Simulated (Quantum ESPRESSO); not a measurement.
# Simulated XPS, UPS and emission spectra of Mg, part 4 of 16

Aim: the valence spectrum of Mg from He I to hard X-rays, and which orbitals make each feature.

Quantum ESPRESSO 7.5; DFT, PBE, plane waves, ultrasoft GBRV pseudopotentials, scalar-relativistic (the session's first sound run).

So far. Step 2 (The base run: self-consistent run): The run ends at a pressure of -0.54 GPa. Step 4 (Projected DOS and spectra): At the Fermi level the DOS is 0.71 states/eV a cell.

## Step 5: The base run: bands

The bands are solved at chosen points on the fixed potential.

bands.in

```
&control
  calculation = 'bands'
  prefix = 'pes'
  outdir = './tmp'
  pseudo_dir = './pp'
  verbosity = 'high'
/
&system
  ibrav = 0
  nat = 2
  ntyp = 1
  ecutwfc = 40.0
  ecutrho = 200.0
  occupations = 'smearing'
  nbnd = 18
  smearing = 'fd'
  degauss = 0.00367
/
&electrons
  conv_thr = 1.2e-08
  mixing_beta = 0.5
  electron_maxstep = 120
  diago_full_acc = .true.
/
ATOMIC_SPECIES
Mg 24.3050 mg_pbe_v1.4.uspp.F.UPF
CELL_PARAMETERS angstrom
 3.209300000 0.000000000 0.000000000
 -1.604650000 2.779335328 0.000000000
 0.000000000 0.000000000 5.210300000
ATOMIC_POSITIONS crystal
Mg 0.666666667 0.333333333 0.750000000
Mg 0.333333333 0.666666667 0.250000000
K_POINTS crystal
93
 0.00000000 0.00000000 0.00000000 1
 0.05000000 0.00000000 0.00000000 1
 0.10000000 0.00000000 0.00000000 1
 0.15000000 0.00000000 0.00000000 1
 0.20000000 0.00000000 0.00000000 1
 0.25000000 0.00000000 0.00000000 1
 ! [... 85 more points ...]
 0.33333300 0.33333300 0.05000000 1
 0.33333300 0.33333300 0.00000000 1
```

Command:

```bash
$ OMP_NUM_THREADS=1 mpirun -n 4 pw.x -nk 4 -in bands.in > bands.out
```

The program printed:

```text
[banner, memory and clock lines left out]
Program PWSCF v.7.5 starts

          URL

     Atomic positions and unit cell read from directory:
     ./tmp/pes.save/

     Message from routine setup:
     using ibrav=0 with symmetry is DISCOURAGED, use correct ibrav instead

     G-vector sticks info

     bravais-lattice index     =            0
     lattice parameter (alat)  =       6.0647  a.u.
     unit-cell volume          =     313.6249 (a.u.)^3
     number of atoms/cell      =            2
     number of atomic types    =            1
     number of electrons       =        20.00
     number of Kohn-Sham states=           18
     kinetic-energy cutoff     =      40.0000  Ry
     charge density cutoff     =     200.0000  Ry
     Exchange-correlation=  SLA  PW   PBX  PBC
                           (   1   4   3   4   0   0   0)

     celldm(1)=   6.064698  celldm(2)=   0.000000  celldm(3)=   0.000000
     celldm(4)=   0.000000  celldm(5)=   0.000000  celldm(6)=   0.000000

     crystal axes: (cart. coord. in units of alat)
               a(1) = (   1.000000   0.000000   0.000000 )
               a(2) = (  -0.500000   0.866025   0.000000 )
               a(3) = (   0.000000   0.000000   1.623500 )

     reciprocal axes: (cart. coord. in units 2 pi/alat)
               b(1) = (  1.000000  0.577350 -0.000000 )
               b(2) = (  0.000000  1.154701  0.000000 )
               b(3) = (  0.000000 -0.000000  0.615953 )

     PseudoPot. # 1 for Mg read from file:
     ./pp/mg_pbe_v1.4.uspp.F.UPF
     Pseudo is Ultrasoft, Zval = 10.0
     Generated by new atomic code, or converted to UPF format
     Using radial grid of  821 points,  7 beta functions with:
                l(1) =   0
                l(2) =   0
                l(3) =   0
                l(4) =   1
                l(5) =   1
                l(6) =   2
                l(7) =   2
     Q(r) pseudized with  8 coefficients,  rinner =    1.200   1.200   1.200
                                                       1.200   1.200

     atomic species   valence    mass     pseudopotential
     Mg               10.00    24.30500     Mg( 1.00)

     24 Sym. Ops., with inversion, found (12 have fractional translation)

                                    s                        frac. trans.

      isym =  1     identity

 cryst.   s( 1) = (     1          0          0      )
                  (     0          1          0      )
                  (     0          0          1      )

 cart.    s( 1) = (  1.0000000  0.0000000  0.0000000 )
                  (  0.0000000  1.0000000  0.0000000 )
                  (  0.0000000  0.0000000  1.0000000 )

      isym =  2     180 deg rotation - cart. axis [0,0,1]

 cryst.   s( 2) = (    -1          0          0      )    f =(  0.0000000 )
                  (     0         -1          0      )       (  0.0000000 )
                  (     0          0          1      )       ( -0.5000000 )

 cart.    s( 2) = ( -1.0000000  0.0000000  0.0000000 )    f =(  0.0000000 )
                  (  0.0000000 -1.0000000  0.0000000 )       (  0.0000000 )
                  (  0.0000000  0.0000000  1.0000000 )       ( -0.8117502 )

      isym =  3     180 deg rotation - cart. axis [0,1,0]

 cryst.   s( 3) = (    -1          0          0      )    f =( -0.0000000 )
                  (     1          1          0      )       (  0.0000000 )
                  (     0          0         -1      )       ( -0.5000000 )

 cart.    s( 3) = ( -1.0000000  0.0000000  0.0000000 )    f =( -0.0000000 )
                  (  0.0000000  1.0000000  0.0000000 )       (  0.0000000 )
                  (  0.0000000  0.0000000 -1.0000000 )       ( -0.8117502 )

      isym =  4     180 deg rotation - cart. axis [1,0,0]

 cryst.   s( 4) = (     1          0          0      )
                  (    -1         -1          0      )
                  (     0          0         -1      )

 cart.    s( 4) = (  1.0000000  0.0000000  0.0000000 )
                  (  0.0000000 -1.0000000  0.0000000 )
                  (  0.0000000  0.0000000 -1.0000000 )

      isym =  5      60 deg rotation - cryst. axis [0,0,1]

 cryst.   s( 5) = (     1          1          0      )    f =( -0.0000000 )
                  (    -1          0          0      )       (  0.0000000 )
                  (     0          0          1      )       ( -0.5000000 )

 cart.    s( 5) = (  0.5000000 -0.8660254  0.0000000 )    f =( -0.0000000 )
                  (  0.8660254  0.5000000  0.0000000 )       (  0.0000000 )
                  (  0.0000000  0.0000000  1.0000000 )       ( -0.8117502 )

      isym =  6      60 deg rotation - cryst. axis [0,0,-1]

 cryst.   s( 6) = (     0         -1          0      )    f =( -0.0000000 )
                  (     1          1          0      )       (  0.0000000 )
                  (     0          0          1      )       ( -0.5000000 )

 cart.    s( 6) = (  0.5000000  0.8660254  0.0000000 )    f =( -0.0000000 )
                  ( -0.8660254  0.5000000  0.0000000 )       (  0.0000000 )
                  (  0.0000000  0.0000000  1.0000000 )       ( -0.8117502 )

      isym =  7     120 deg rotation - cryst. axis [0,0,1]

 cryst.   s( 7) = (     0          1          0      )
                  (    -1         -1          0      )
                  (     0          0          1      )

 cart.    s( 7) = ( -0.5000000 -0.8660254  0.0000000 )
                  (  0.8660254 -0.5000000  0.0000000 )
                  (  0.0000000  0.0000000  1.0000000 )

      isym =  8     120 deg rotation - cryst. axis [0,0,-1]

 cryst.   s( 8) = (    -1         -1          0      )
                  (     1          0          0      )
                  (     0          0          1      )

 cart.    s( 8) = ( -0.5000000  0.8660254  0.0000000 )
                  ( -0.8660254 -0.5000000  0.0000000 )
                  (  0.0000000  0.0000000  1.0000000 )

      isym =  9     180 deg rotation - cryst. axis [1,-1,0]

 cryst.   s( 9) = (     0         -1          0      )    f =(  0.0000000 )
[...]
cart.    s( 9) = (  0.5000000 -0.8660254  0.0000000 )    f =(  0.0000000 )
[...]
isym = 10     180 deg rotation - cryst. axis [2,1,0]

 cryst.   s(10) = (     1          1          0      )    f =(  0.0000000 )
[...]
cart.    s(10) = (  0.5000000  0.8660254  0.0000000 )    f =( -0.0000000 )
[...]
isym = 11     180 deg rotation - cryst. axis [0,1,0]

 cryst.   s(11) = (    -1         -1          0      )
[...]
cart.    s(11) = ( -0.5000000 -0.8660254  0.0000000 )
[...]
isym = 12     180 deg rotation - cryst. axis [1,1,0]

[...]
k(    9) = (   0.4000000   0.2309401   0.0000000), wk =   0.0215054
        k(   10) = (   0.4500000   0.2598076   0.0000000), wk =   0.0215054
        k(   11) = (   0.5000000   0.2886751   0.0000000), wk =   0.0215054
        k(   12) = (   0.4833333   0.3175426   0.0000000), wk =   0.0215054
        k(   13) = (   0.4666666   0.3464100   0.0000000), wk =   0.0215054
        k(   14) = (   0.4499999   0.3752775   0.0000000), wk =   0.0215054
        k(   15) = (   0.4333332   0.4041450   0.0000000), wk =   0.0215054
        k(   16) = (   0.4166665   0.4330124   0.0000000), wk =   0.0215054
[...]
cryst. coord.
[...]
k(   86) = (   0.3333330   0.3333330   0.3500000), wk =   0.0215054
        k(   87) = (   0.3333330   0.3333330   0.3000000), wk =   0.0215054
        k(   88) = (   0.3333330   0.3333330   0.2500000), wk =   0.0215054
        k(   89) = (   0.3333330   0.3333330   0.2000000), wk =   0.0215054
        k(   90) = (   0.3333330   0.3333330   0.1500000), wk =   0.0215054
        k(   91) = (   0.3333330   0.3333330   0.1000000), wk =   0.0215054
        k(   92) = (   0.3333330   0.3333330   0.0500000), wk =   0.0215054
        k(   93) = (   0.3333330   0.3333330   0.0000000), wk =   0.0215054

     Dense  grid:    14979 G-vectors     FFT dimensions: (  27,  27,  48)

     Smooth grid:    10695 G-vectors     FFT dimensions: (  25,  25,  40)

     Dynamical RAM for                 wfc:       0.37 MB

     Dynamical RAM for     wfc (w. buffer):       0.37 MB

     Dynamical RAM for           str. fact:       0.23 MB

     Dynamical RAM for           local pot:       0.00 MB

     Dynamical RAM for          nlocal pot:       0.78 MB

     Dynamical RAM for                qrad:       1.51 MB

     Dynamical RAM for          rho,v,vnew:       1.49 MB

     Dynamical RAM for           G-vectors:       0.94 MB

     Dynamical RAM for          h,s,v(r/c):       0.06 MB

     Dynamical RAM for          <psi|beta>:       0.01 MB

     Dynamical RAM for                 psi:       0.74 MB

     Dynamical RAM for                hpsi:       0.74 MB

     Dynamical RAM for                spsi:       0.74 MB

     Dynamical RAM for      wfcinit/wfcrot:       0.74 MB

     Dynamical RAM for           addusdens:      12.00 MB

     The potential is recalculated from file :
     ./tmp/pes.save/charge-density

     Starting wfcs are   10 randomized atomic wfcs +    8 random wfcs

     Band Structure Calculation
     Davidson diagonalization with overlap

     Computing kpt #:     1  of    24 on this pool

     Computing kpt #:     2  of    24 on this pool

     Computing kpt #:     3  of    24 on this pool

     Computing kpt #:     4  of    24 on this pool

     Computing kpt #:     5  of    24 on this pool

     Computing kpt #:     6  of    24 on this pool

     Computing kpt #:     7  of    24 on this pool

     Computing kpt #:     8  of    24 on this pool

     Computing kpt #:     9  of    24 on this pool

     Computing kpt #:    10  of    24 on this pool

     Computing kpt #:    11  of    24 on this pool

     Computing kpt #:    12  of    24 on this pool

     Computing kpt #:    13  of    24 on this pool

     Computing kpt #:    14  of    24 on this pool

     Computing kpt #:    15  of    24 on this pool

     Computing kpt #:    16  of    24 on this pool

     Computing kpt #:    17  of    24 on this pool

     Computing kpt #:    18  of    24 on this pool

     Computing kpt #:    19  of    24 on this pool

     Computing kpt #:    20  of    24 on this pool

     Computing kpt #:    21  of    24 on this pool

     Computing kpt #:    22  of    24 on this pool

     Computing kpt #:    23  of    24 on this pool

     Computing kpt #:    24  of    24 on this pool

     ethr =  6.00E-11,  avg # of iterations = 29.0

     End of band structure calculation

          k = 0.0000 0.0000 0.0000 (  1315 PWs)   bands (ev):

   -70.7155 -70.7127 -37.5013 -37.4737 -37.4737 -37.4706 -37.4690 -37.4690
    -1.5656   3.6561   4.0708  16.1831  16.1831  16.2839  16.2839  17.0679
    18.6206  19.7292

          k = 0.0500 0.0289 0.0000 (  1339 PWs)   bands (ev):

   -70.7155 -70.7127 -37.5011 -37.4742 -37.4739 -37.4707 -37.4696 -37.4691
    -1.5166   3.7006   4.1185  14.9298  15.4549  16.1980  17.0820  17.6524
    19.1947  19.4924

          k = 0.1000 0.0577 0.0000 (  1335 PWs)   bands (ev):

   -70.7153 -70.7126 -37.5004 -37.4758 -37.4744 -37.4712 -37.4710 -37.4694
    -1.3699   3.8343   4.2609  13.4043  14.7575  15.5513  17.9420  17.9589
    18.0780  19.1278

          k = 0.1500 0.0866 0.0000 (  1331 PWs)   bands (ev):

   -70.7150 -70.7125 -37.4993 -37.4782 -37.4752 -37.4737 -37.4715 -37.4699
    -1.1258   4.0572   4.4960  11.8959  14.1411  14.8245  16.5958  17.3078
    18.5838  18.7114

          k = 0.2000 0.1155 0.0000 (  1347 PWs)   bands (ev):

   -70.7147 -70.7124 -37.4978 -37.4813 -37.4769 -37.4761 -37.4722 -37.4705
    -0.7854   4.3694   4.8198  10.4495  13.6072  14.0733  15.1501  16.3196
    18.1320  18.4559

          k = 0.2500 0.1443 0.0000 (  1335 PWs)   bands (ev):

   -70.7143 -70.7122 -37.4960 -37.4848 -37.4804 -37.4772 -37.4732 -37.4711
    -0.3496   4.7713   5.2225   9.0862  13.1558  13.2811  13.7716  15.4028
    17.6310  18.1339

          k = 0.3000 0.1732 0.0000 (  1332 PWs)   bands (ev):

   -70.7139 -70.7121 -37.4940 -37.4882 -37.4839 -37.4783 -37.4743 -37.4718
     0.1801   5.2628   5.6686   7.8442  12.4222  12.4727  12.7870  14.6656
    17.2164  17.8385

          k = 0.3500 0.2021 0.0000 (  1336 PWs)   bands (ev):

   -70.7135 -70.7120 -37.4920 -37.4914 -37.4870 -37.4792 -37.4755 -37.4724
     0.8020   5.8441   5.8825   6.9989  11.2595  11.5054  12.5005  14.1292
    16.8917  17.6013

          k = 0.4000 0.2309 0.0000 (  1332 PWs)   bands (ev):

[...]
16.6588  17.4299

          k = 0.4500 0.2598 0.0000 (  1338 PWs)   bands (ev):

[...]
16.5188  17.3265

          k = 0.5000 0.2887 0.0000 (  1336 PWs)   bands (ev):

[...]
16.4720  17.2920

          k = 0.4833 0.3175 0.0000 (  1342 PWs)   bands (ev):

[...]
16.0988  16.8856

          k = 0.4667 0.3464 0.0000 (  1342 PWs)   bands (ev):

[...]
15.3841  16.1929

          k = 0.4500 0.3753 0.0000 (  1336 PWs)   bands (ev):

[...]
15.4666  15.5652

          k = 0.4333 0.4041 0.0000 (  1344 PWs)   bands (ev):

[...]
14.7459  16.4913

          k = 0.4167 0.4330 0.0000 (  1340 PWs)   bands (ev):

[...]
k = 0.3333 0.5773 0.2156 (  1359 PWs)   bands (ev):

[...]
14.5290  18.7729

          k = 0.3333 0.5773 0.1848 (  1359 PWs)   bands (ev):

[...]
13.9022  19.6108

          k = 0.3333 0.5773 0.1540 (  1353 PWs)   bands (ev):

[...]
13.2968  20.4185

          k = 0.3333 0.5773 0.1232 (  1353 PWs)   bands (ev):

[...]
12.7205  21.1320

          k = 0.3333 0.5773 0.0924 (  1356 PWs)   bands (ev):

   -70.7122 -70.7122 -37.4911 -37.4895 -37.4895 -37.4831 -37.4805 -37.4805
     4.8274   4.8313   4.8313   8.4172   8.6522   8.6523  11.5720  12.1841
    12.1841  21.7661

          k = 0.3333 0.5773 0.0616 (  1359 PWs)   bands (ev):

   -70.7122 -70.7122 -37.4913 -37.4885 -37.4885 -37.4828 -37.4816 -37.4816
     4.7633   4.7724   4.7724   8.8585   9.0052   9.0053  11.0001  11.7087
    11.7087  22.1124

          k = 0.3333 0.5773 0.0308 (  1356 PWs)   bands (ev):

   -70.7122 -70.7122 -37.4915 -37.4876 -37.4876 -37.4826 -37.4825 -37.4825
     4.7248   4.7366   4.7367   9.2964   9.2965   9.3055  10.4747  11.3442
    11.3442  22.1735

          k = 0.3333 0.5773 0.0000 (  1362 PWs)   bands (ev):

   -70.7122 -70.7122 -37.4915 -37.4872 -37.4872 -37.4829 -37.4829 -37.4826
     4.7120   4.7247   4.7247   9.4204   9.4204   9.6060  10.1480  11.1959
    11.1959  22.1841

     XML data file, pseudopotentials, collected wavefunctions

                                        0.00s GPU  (     708 calls)
```

Wall time 5.7 s (4 MPI ranks of Arm Neoverse V1, shared host); 23 s of CPU time.

The electronic bands at the labelled points (eV, zero at the Fermi level; # counts the bands kept):

```csv
point,#1,#2,#3,#4,#5,#6
Γ,-6.82,-1.60,-1.19,10.93,10.93,11.03
halfway,-5.61,-0.48,-0.03,3.83,7.90,8.03
M,-2.06,-2.06,2.70,3.07,3.30,3.72
halfway,-1.68,-1.67,2.58,3.07,3.45,3.65
K,-0.54,-0.53,-0.53,4.17,4.17,4.35
halfway,-5.20,-0.11,0.33,3.99,4.39,8.58
Γ,-6.82,-1.60,-1.19,10.93,10.93,11.03
halfway,-6.47,-3.74,1.56,9.00,11.20,11.20
A,-5.44,-5.44,5.06,5.06,11.67,11.67
halfway,-4.24,-4.24,4.83,4.83,6.32,6.32
L,-1.02,-1.02,-0.39,-0.39,8.04,8.04
halfway,-0.66,-0.66,0.00,0.00,4.31,4.31
H,0.26,0.26,0.74,0.74,1.57,1.57
halfway,-3.85,-3.85,4.97,4.97,5.40,5.40
A,-5.44,-5.44,5.06,5.06,11.67,11.67
jump to L,-1.02,-1.02,-0.39,-0.39,8.04,8.04
halfway,-1.74,-1.74,0.94,0.97,5.85,6.01
M,-2.06,-2.06,2.70,3.07,3.30,3.72
jump to H,0.26,0.26,0.74,0.74,1.57,1.57
halfway,-0.24,-0.24,-0.22,2.34,2.68,2.68
K,-0.54,-0.53,-0.53,4.17,4.17,4.35
```

The electronic bands as a text plot (rows in eV, shown from -6.8 to 5.9 only):

```
    5.7 |         * ****          *                 **    *
    5.1 |   *  *   * **            ***      *         ***       *
    4.6 |       *    **   *           *            *       *
    4.1 |       *   ***   *       *                *        *   *
    3.5 |        ****    *             *     *    *         *
    3.0 |        ***  ****       *               **            *
    2.5 |    *  **                      *     *             * **
    2.0 |     ***  *   **                       **         * **
    1.4 |      *        *                *     **            *
    0.9 |     *     *  * *      *              *          *
    0.4 |    **       *  **                  ***             *
   -0.2 |   ** *          *    *          *** *          *    **
   -0.7 |  **        *     **              ***  *               *
   -1.2 |***    *  **      ****           *      *       *
   -1.8 |*        **  *      **                           **
   -2.3 |        *             *         *        *         *
   -2.8 |       *      *
   -3.4 |                       *       *          *
   -3.9 |      *        *              *
   -4.4 |     *          *       *    *             *
   -5.0 |    *            *       *  *               **
   -5.5 |                         ***                  **
   -6.0 |   *              *     *
   -6.6 |***                *****
         Γ      M    K        Γ   A       L    H       A|L M|H  K
```

Of the bands kept, 4 cross the Fermi level on this path.

(Continued in part 5 of 16.)

[Logs are printed without paths, hosts, clocks, repeated set-up lines and the standing remarks that a program may print on its own settings, such as how far it seeks lower states.]

[Hosts, paths, dates, database ids (printed as entryN), source tags and the programs' standing remarks are cut or masked in the printed files.]

[Maps of the electrostatic potential energy from the unnamed code leave out the sawtooth potential of an applied field or a dipole correction, so their vacuum need not be flat; work functions include it.]

[Peak lists hold at most the 14 tallest peaks of each spectrum; further lines can be left out.]
